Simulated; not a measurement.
# λ, α²F and ρ(T) of ScGeB in the AlB2 type, part 3 of 5

How good a conductor is ScGeB in the AlB2 type when only phonons scatter, and how much computing does the answer need?

DFT LDA, scalar-relativistic, plane waves, PAW; PAW set soft_1.

So far. Step 5 (Phonons: q 2×2×2, k 6×6×4): Among the solved wavevectors the lowest mode, translations apart, is -35.6 cm⁻¹, imaginary. Step 6 (Phonons by linear response: q 3×3×2, k 9×9×6): Among the solved wavevectors the lowest mode, translations apart, is 33.7 cm⁻¹, so these are real on this k mesh. The relaxed cell has a = 3.511, c = 3.662 Å (conventional setting).

The structure was built from a prototype and need not be the compound's stable phase.

## (7) Coupling and resistivity: q 3×3×2, k 9×9×6, scattering 12×12×8

Phonons, couplings and the Boltzmann equation in one run.

input.yaml

```yaml
crystal:
  lattice:
    - [3.5105757405, -2.5875e-06, 0.0]
    - [-1.7552856294, 3.0402490669, 0.0]
    - [0.0, 0.0, 3.6618457196]
  atoms:
    - { symbol: Sc, position: [0.0, 0.0, 0.0] }
    - { symbol: B, position: [0.3333333333, 0.6666666667, 0.5] }
    - { symbol: Ge, position: [0.6666666667, 0.3333333333, 0.5] }
kpoints:
  mp_grid: { grid: [9, 9, 6] }
hamiltonian:
  xc: lda
  pseudopotentials: { kind: paw, paw: { folder: soft_1 }, xc_functional: pbe }
scf:
  occupations: { method: methfessel_paxton, width: 0.2 }
output:
  eigenvalues: true
phonons:
  method: dfpt
  qmesh: [3, 3, 2]
  temperatures: { t_max: 1000, t_step: 50 }
  qpath:
    path:
      - [[0.0, 0.0, 0.0], [0.5, 0.0, 0.0], [0.33333333, 0.33333333, 0.0], [0.0, 0.0, 0.0], [0.0, 0.0, 0.5], [0.5, 0.0, 0.5], [0.33333333, 0.33333333, 0.5], [0.0, 0.0, 0.5]]
      - [[0.5, 0.0, 0.5], [0.5, 0.0, 0.0]]
      - [[0.33333333, 0.33333333, 0.5], [0.33333333, 0.33333333, 0.0]]
    npoints: 10
  electrical_resistivity:
    mesh: [12, 12, 8]
    temperatures: [20.0, 50.0, 77.0, 100.0, 150.0, 200.0, 300.0, 400.0, 600.0, 800.0]
  superconductivity: { mesh: [12, 12, 8] }
```

Launch:

```
$ dft run input.yaml --threads 4 --pin off --max-ram 12288MiB --backend cpu --events-out ev --progress --plain --runs-dir out
```

Numbers of over 12 decimals in the logs are rounded to 6 here.

Output:

```text
[...]
Crystal: 3 atoms, lattice volume = 39.083 Å³
Basis set: ecut = 420 eV, 763 PW (Γ), exchange–correlation on 48×48×50 points (8 copies of the dense FFT grid, shifted against one another)
Bands: 18, of which v1, the nominal top of the filled ones, is band 14 counted from 1 (13 counted from 0)
Symmetry: 12 space group operations
k-points: 48 of 486 (time reversal used)
[...]
SCF iter   1: F=—  HF=-6456.564426 eV  |F-HF|=—  |Δ(HF+E_count)|=         —  Δρ=5.00e-2  dr2=1.30e0  ethr=3.10e-3  ⟨swp⟩=5.0  Hψ=3486  notcnv=0
[...]
SCF iter   9: F=-6456.134622 eV  HF=-6456.134622 eV  |F-HF|=9.09e-13  |Δ(HF+E_count)|=  9.28e-11  S|Δr|=    0.00e0  Δρ=1.93e-7  dr2=5.97e-12  ethr=1.00e-12  ⟨swp⟩=3.9  Hψ=3963  notcnv=0
SCF 1 converged in 9 iterations: F = -6456.134622 eV  dr2 = 5.97e-12
[...]
SCF iter   3: F=-6456.134622 eV  HF=-6456.134622 eV  |F-HF|=1.82e-12  |Δ(HF+E_count)|=  5.46e-12  S|Δr|=    0.00e0  Δρ=1.17e-7  dr2=2.16e-12  ethr=1.00e-12  ⟨swp⟩=2.0  Hψ=1671  notcnv=0
SCF 2 converged in 3 iterations: F = -6456.134622 eV  dr2 = 2.16e-12
[...]
SCF iter   1: F=—  HF=-6456.564426 eV  |F-HF|=—  |Δ(HF+E_count)|=         —  Δρ=5.00e-2  dr2=1.30e0  ethr=3.10e-3  ⟨swp⟩=5.0  Hψ=3486  notcnv=0
[...]
SCF iter   9: F=-6456.134622 eV  HF=-6456.134622 eV  |F-HF|=2.73e-12  |Δ(HF+E_count)|=  9.28e-11  S|Δr|=    0.00e0  Δρ=1.93e-7  dr2=5.98e-12  ethr=1.00e-12  ⟨swp⟩=1.1  Hψ=2449  notcnv=0
SCF 3 converged in 9 iterations: F = -6456.134622 eV  dr2 = 5.98e-12
[...]
SCF converged after 9 iterations
[...]
Free energy (F): -6456.134622 eV
[...]
Internal energy: -6456.135949 eV  (E = F + TS)
E sigma→0 (E₀):  -6456.134953 eV
Entropy (-TS):   0.001327 eV (0.442 meV/atom)
Fermi energy:    13.932499 eV
[...]
--- Band table (eV; the first three rows and the last of 48) ---
  k-point 0: bands = [... 10 lower, 10.8945, 10.9055, 10.9055, 12.3001, 15.6443, 15.8501, 15.8501, 16.3685]
  k-point 1: bands = [... 10 lower, 9.3135, 11.1117, 11.1117, 13.6002, 14.7658, 14.7658, 15.8439, 16.3865]
  k-point 2: bands = [... 10 lower, 7.4988, 11.6374, 11.6374, 13.8768, 13.8768, 15.0168, 15.3509, 15.3509]
  k-point 47: bands = [... 10 lower, 5.0611, 7.7564, 10.3178, 10.8111, 16.5322, 16.9528, 17.2174, 17.2978]
[...]
ASR residual: 4.872e-5 → 0.000e0 eV/Å²; symmetrization residual: 1.095e-7 eV/Å²
  ASR residual per site (eV/Å²): 4.87e-5 4.32e-5 1.65e-5
  Γ frequencies (cm⁻¹): 0.00 0.00 0.00 33.65 271.77 271.77 308.11 660.95 660.95
--- Phonons (arbitrary-q DFPT): 6 irreducible q on the 3×3×2 mesh ---
[...]
interpolated dispersion: 93 rows × 9 modes
[...]
--- Electrical resistivity: potentials and phonons of a 3×3×2 supercell ---
  scattering by harmonic phonons alone, with no dipole-dipole term; scattering by other electrons, impurities, surfaces and spin disorder is left out, and so is spin–orbit coupling
  the resistivity is that of a variational response, whose dependence on the energy is improved iteratively
  at the Fermi level of each mesh (of a tensor a third of its trace):
           mesh   spin    states/(eV spin)  plasma energy (eV)         λ      λ_tr    ħω_log (meV)
        12×12×8                     0.2581              2.8258    0.2697    0.2495          17.044
          6×6×4                     0.1957              3.7101    0.2197    0.2551          17.691
  resistivity on the deck's mesh, µΩ·cm:
     T (K)       trace/3  mesh converged            xx            yy            zz    lowest order   relaxation time
     20.00     4.1658e-2              no     3.8729e-2     3.8729e-2     4.7516e-2       1.7631e-1         5.6680e-2
     50.00      1.2068e0              no     9.6889e-1     9.6889e-1      1.6827e0        1.8488e0          1.2950e0
     77.00      3.6962e0              no      2.7600e0      2.7600e0      5.5687e0        4.7005e0          3.8149e0
    100.00      6.5277e0              no      4.7059e0      4.7059e0      1.0171e1        7.7090e0          6.6459e0
    150.00      1.3442e1              no      9.3296e0      9.3296e0      2.1668e1        1.4747e1          1.3515e1
    200.00      2.0340e1              no      1.3896e1      1.3896e1      3.3227e1        2.1719e1          2.0352e1
    300.00      3.3219e1              no      2.2437e1      2.2437e1      5.4782e1        3.4837e1          3.3124e1
    400.00      4.4914e1              no      3.0257e1      3.0257e1      7.4227e1        4.6970e1          4.4755e1
    600.00      6.6070e1              no      4.4630e1      4.4630e1      1.0895e2        6.9954e1          6.5898e1
    800.00      8.5756e1              no      5.8253e1      5.8253e1      1.4076e2        9.3257e1          8.5672e1
  mean free path at 20 K (of a tensor a third of its trace): 31551 nm by what each carries, 9330 by the Fermi surface alone
  Hall coefficient in a weak field at 20 K (a third of the trace): -1.899e-9 m³/C (how far it moves between the two finest meshes is not known); by each state's relaxation time: 1.202e-8 m³/C; by a constant relaxation time: -3.648e-9 m³/C
[...]
the resistivity times a path that all electrons share, by the Fermi surface of the deck's mesh alone (a third of the trace): 3.976e-15 Ω·m²
  not converged in the mesh (λ; λ_tr; the resistivity at 20 K by 83.67 %; the resistivity at 50 K by 63.77 %; the resistivity at 77 K by 59.45 %; the resistivity at 100 K by 58.22 %; the resistivity at 150 K by 57.15 %; the resistivity at 200 K by 56.22 %; the resistivity at 300 K by 54.08 %; the resistivity at 400 K by 51.82 %; the resistivity at 600 K by 47.43 %; the resistivity at 800 K by 43.37 %): between neighb [...]
  vibrations of 18 cells: unjudged by the run; compare a larger repeat
  the changes of the potential over all sites missed a rigid shift's by 0.00 % (the site terms' by 0.02 %)
  between the force constants' wavevectors the phonons are obtained by Fourier interpolation alone: along a vector of fewer than three repeats the shortest translation of the supercell is 7.324 Å, and under 7.500 Å the phonon self-energy is left out by default: enlarge phonons.supercell (under dfpt, phonons.qmesh)
--- Superconductivity: potentials and phonons of a 3×3×2 supercell ---
           mesh         λ    ħω_log (meV)  μ* declared at (meV)
        12×12×8    0.2697          17.044               35.486
          6×6×4    0.2197          17.691               31.992
  λ by the species' shares of the modes' patterns: Sc 0.0674, B 0.1231, Ge 0.0793
  with the Fermi level up to 86.2 meV (the hardest mode) off, states and modes as they are: density of states 0.1870 to 0.2879 /eV of one spin and cell, λ 0.1771 to 0.3173
  transition temperature on the deck's mesh (K), isotropic and anisotropic, restricted to the Fermi surface (FSR) and over the full bandwidth (FBW), and the last with the density of states resolved in a narrower window:
        μ*   McMillan   Allen–Dynes      iso. FSR      iso. FBW    aniso. FSR    aniso. FBW  narrow window
      0.08      0.092         0.093    none_found    none_found    none_found    none_found     none_found
      0.10      0.029         0.030    none_found    none_found    none_found    none_found     none_found
      0.12      0.006         0.006    none_found    none_found    none_found    none_found     none_found
      0.13      0.002         0.002    none_found    none_found    none_found    none_found     none_found
      0.14      0.001         0.001    none_found    none_found    none_found    none_found     none_found
      0.16      0.000         0.000    none_found    none_found    none_found    none_found     none_found
      0.20      0.000         0.000    none_found    none_found    none_found    none_found     none_found
  none_found: no transition down to 0.1 K
  isotope coefficients −∂ln Tc/∂ln M under μ* = 0.13, the force constants as they are, of the isotropic transitions restricted to the Fermi surface and over the full bandwidth: Sc - and -, B - and -, Ge - and -
  not converged in the mesh (λ): between neighbouring meshes, the two finest first, λ moves by 18.54 % and the anisotropic transition temperature over the full bandwidth at μ* = 0.13 by nothing (neither mesh has one); converged means that the two finest part by at most 2.00 % and 5.00 %
  vibrations of 18 cells: unjudged by the run; compare a larger repeat
[...]
```

Elapsed: 2.5 min, on 4 threads of Intel Xeon Platinum 8488C (Sapphire Rapids), shared host; peak memory 1.1 GiB; 9.3 min of CPU time.

Numbers from this step:

```yaml
resistivity_at_300_k: 33.22 μΩ cm, mean of the axes
coupling_constant_lambda: 0.2697
density_of_states_at_the_fermi_level: 0.2581 states/eV a spin and cell
log_mean_phonon_energy_omega_log: 17.04 meV
transport_coupling_constant_lambda_tr: 0.2627, 0.2627, 0.2231 (xx, yy, zz)
drude_plasma_energy: 3.18, 3.18, 1.93 eV (xx, yy, zz)
resistivity_times_mean_free_path: 30.23, 30.23, 58.81 × 10⁻¹⁶ Ω m² (xx, yy, zz)
second_moment_phonon_energy_omega: 35.49 meV
```

The Eliashberg function α²F has structure finer than the step of the table below, so its rows give means over 2 meV, whole bins alone (the curve runs from 0.337 to 85.9 meV). Peaks (meV: height): α²F 16.5: 0.134, 32.0: 0.205, 82.5: 0.889; α²F tr 16.5: 0.168, 21.2: 0.0855, 27.3: 0.118, 32.0: 0.272, 82.5: 0.394.

The Eliashberg function α²F by phonon energy; means over each step:

```
phonon energy (meV)      α²F   α²F tr
                  2   1.8e-4   1.8e-4
                  4  0.00277  0.00222
                  6   0.0261   0.0132
                  8   0.0620   0.0283
                 10   0.0649   0.0372
                 12   0.0491   0.0364
                 14   0.0406   0.0394
                 16   0.0883    0.107
                 18   0.0462   0.0544
                 20   0.0351   0.0398
                 22   0.0482   0.0581
                 24   0.0253   0.0271
                 26   0.0416   0.0553
                 28   0.0739   0.0937
                 30   0.0680   0.0832
                 32    0.171    0.201
                 34   0.0945    0.118
                 36   0.0750    0.102
                 38   0.0886    0.116
                 40   0.0248   0.0360
                 42   3.1e-4   4.7e-4
                 44        0        0
                 46        0        0
                 48        0        0
                 50        0        0
                 52        0        0
                 54        0        0
                 56        0        0
                 58        0        0
                 60        0        0
                 62        0        0
                 64        0        0
                 66        0        0
                 68        0        0
                 70        0        0
                 72        0        0
                 74        0        0
                 76   9.7e-5   3.2e-4
                 78   0.0121   0.0249
                 80   0.0299   0.0554
                 82    0.467    0.241
                 84    0.185    0.186
```

By its own test the run is not converged in the mesh. λ = 0.270 and 33.2 μΩ cm at 300 K. The run's own test puts 54 % between its two finest meshes on the component of the resistivity at 300 K that moves most, so it is not converged. By the run's own test λ moves by 19 % between its two finest scattering meshes.

## (8) Coupling and resistivity: scattering mesh 18×18×16

The next rung changes the scattering mesh, which samples the Fermi surface.

Edit input.yaml of step 7 so:

```diff
@@ -29,4 +29,4 @@
   electrical_resistivity:
-    mesh: [12, 12, 8]
+    mesh: [18, 18, 16]
     temperatures: [20.0, 50.0, 77.0, 100.0, 150.0, 200.0, 300.0, 400.0, 600.0, 800.0]
-  superconductivity: { mesh: [12, 12, 8] }
+  superconductivity: { mesh: [18, 18, 16] }
```

Output:

```text
[...]
Crystal: 3 atoms, lattice volume = 39.083 Å³
Basis set: ecut = 420 eV, 763 PW (Γ), exchange–correlation on 48×48×50 points (8 copies of the dense FFT grid, shifted against one another)
Bands: 18, of which v1, the nominal top of the filled ones, is band 14 counted from 1 (13 counted from 0)
Symmetry: 12 space group operations
k-points: 48 of 486 (time reversal used)
[...]
SCF iter   1: F=—  HF=-6456.564426 eV  |F-HF|=—  |Δ(HF+E_count)|=         —  Δρ=5.00e-2  dr2=1.30e0  ethr=3.10e-3  ⟨swp⟩=5.0  Hψ=3486  notcnv=0
[...]
SCF iter   9: F=-6456.134622 eV  HF=-6456.134622 eV  |F-HF|=9.09e-13  |Δ(HF+E_count)|=  9.28e-11  S|Δr|=    0.00e0  Δρ=1.93e-7  dr2=5.97e-12  ethr=1.00e-12  ⟨swp⟩=3.9  Hψ=3963  notcnv=0
SCF 1 converged in 9 iterations: F = -6456.134622 eV  dr2 = 5.97e-12
[...]
SCF iter   3: F=-6456.134622 eV  HF=-6456.134622 eV  |F-HF|=1.82e-12  |Δ(HF+E_count)|=  5.46e-12  S|Δr|=    0.00e0  Δρ=1.17e-7  dr2=2.16e-12  ethr=1.00e-12  ⟨swp⟩=2.0  Hψ=1671  notcnv=0
SCF 2 converged in 3 iterations: F = -6456.134622 eV  dr2 = 2.16e-12
[...]
SCF iter   1: F=—  HF=-6456.564426 eV  |F-HF|=—  |Δ(HF+E_count)|=         —  Δρ=5.00e-2  dr2=1.30e0  ethr=3.10e-3  ⟨swp⟩=5.0  Hψ=3486  notcnv=0
[...]
SCF iter   9: F=-6456.134622 eV  HF=-6456.134622 eV  |F-HF|=2.73e-12  |Δ(HF+E_count)|=  9.28e-11  S|Δr|=    0.00e0  Δρ=1.93e-7  dr2=5.98e-12  ethr=1.00e-12  ⟨swp⟩=1.1  Hψ=2449  notcnv=0
SCF 3 converged in 9 iterations: F = -6456.134622 eV  dr2 = 5.98e-12
[...]
SCF converged after 9 iterations
[...]
Free energy (F): -6456.134622 eV
[...]
Internal energy: -6456.135949 eV  (E = F + TS)
E sigma→0 (E₀):  -6456.134953 eV
Entropy (-TS):   0.001327 eV (0.442 meV/atom)
Fermi energy:    13.932499 eV
[...]
--- Band table (eV; the first three rows and the last of 48) ---
  k-point 0: bands = [... 10 lower, 10.8945, 10.9055, 10.9055, 12.3001, 15.6443, 15.8501, 15.8501, 16.3685]
  k-point 1: bands = [... 10 lower, 9.3135, 11.1117, 11.1117, 13.6002, 14.7658, 14.7658, 15.8439, 16.3865]
  k-point 2: bands = [... 10 lower, 7.4988, 11.6374, 11.6374, 13.8768, 13.8768, 15.0168, 15.3509, 15.3509]
  k-point 47: bands = [... 10 lower, 5.0611, 7.7564, 10.3178, 10.8111, 16.5322, 16.9528, 17.2174, 17.2978]
[...]
ASR residual: 4.872e-5 → 0.000e0 eV/Å²; symmetrization residual: 1.095e-7 eV/Å²
  ASR residual per site (eV/Å²): 4.87e-5 4.32e-5 1.65e-5
  Γ frequencies (cm⁻¹): 0.00 0.00 0.00 33.65 271.77 271.77 308.11 660.95 660.95
--- Phonons (arbitrary-q DFPT): 6 irreducible q on the 3×3×2 mesh ---
[...]
interpolated dispersion: 93 rows × 9 modes
[...]
--- Electrical resistivity: potentials and phonons of a 3×3×2 supercell ---
[...]
at the Fermi level of each mesh (of a tensor a third of its trace):
[...]
18×18×16                     0.2487              2.7615    0.2338    0.2442          21.292
          9×9×8                     0.1795              2.8684    0.1843    0.1855          17.784
  resistivity on the deck's mesh, µΩ·cm:
[...]
20.00     5.3347e-2              no     5.5696e-2     5.5696e-2     4.8650e-2       1.2732e-1         6.2972e-2
     50.00      1.1959e0              no      1.1070e0      1.1070e0      1.3737e0        1.6345e0          1.2507e0
     77.00      3.5203e0              no      3.0865e0      3.0865e0      4.3879e0        4.2606e0          3.6069e0
    100.00      6.1305e0              no      5.2441e0      5.2441e0      7.9032e0        7.0446e0          6.2467e0
    150.00      1.2546e1              no      1.0470e1      1.0470e1      1.6696e1        1.3657e1          1.2731e1
    200.00      1.9086e1              no      1.5779e1      1.5779e1      2.5700e1        2.0368e1          1.9337e1
    300.00      3.1681e1              no      2.5977e1      2.5977e1      4.3089e1        3.3437e1          3.2058e1
    400.00      4.3432e1              no      3.5383e1      3.5383e1      5.9531e1        4.5968e1          4.3974e1
    600.00      6.4939e1              no      5.2142e1      5.2142e1      9.0532e1        7.0296e1          6.5997e1
    800.00      8.4782e1              no      6.7145e1      6.7145e1      1.2006e2        9.4834e1          8.6537e1
[...]
vibrations of 18 cells: unjudged by the run; compare a larger repeat
[...]
--- Superconductivity: potentials and phonons of a 3×3×2 supercell ---
           mesh         λ    ħω_log (meV)  μ* declared at (meV)
       18×18×16    0.2338          21.292               37.181
          9×9×8    0.1843          17.784               33.420
  λ by the species' shares of the modes' patterns: Sc 0.0682, B 0.0938, Ge 0.0718
[...]
0.08      0.025         0.025    none_found    none_found    none_found    none_found     none_found
      0.10      0.004         0.004    none_found    none_found    none_found    none_found     none_found
      0.12      0.000         0.000    none_found    none_found    none_found    none_found     none_found
      0.13      0.000         0.000    none_found    none_found    none_found    none_found     none_found
      0.14      0.000         0.000    none_found    none_found    none_found    none_found     none_found
      0.16      0.000         0.000    none_found    none_found    none_found    none_found     none_found
      0.20      0.000         0.000    none_found    none_found    none_found    none_found     none_found
  none_found: no transition down to 0.1 K
[...]
vibrations of 18 cells: unjudged by the run; compare a larger repeat
[...]
```

It took 2.7 min on 4 threads; peak memory 1.4 GiB.

This step gave:

| Property | Result |
| --- | --- |
| resistivity at 300 K | 31.68 μΩ cm, mean of the axes |
| coupling constant λ | 0.2338 |
| density of states at the Fermi level | 0.2487 states/eV a spin and cell |
| log mean phonon energy ħω_log | 21.29 meV |
| transport coupling constant λ_tr | 0.2442, 0.2442, 0.2441 (xx, yy, zz) |
| Drude plasma energy | 2.949, 2.949, 2.342 eV (xx, yy, zz) |
| resistivity times mean free path | 33.66, 33.66, 45.74 × 10⁻¹⁶ Ω m² (xx, yy, zz) |
| second-moment phonon energy ħω₂ | 37.18 meV |

[end of part 3 of 5]

[Logs are printed without paths, hosts, clocks, repeated set-up lines and the standing remarks that a program may print on its own settings, such as how far it seeks lower states.]

[Hosts, paths, dates, database ids (printed as entryN), source tags and the programs' standing remarks are cut or masked in the printed files.]
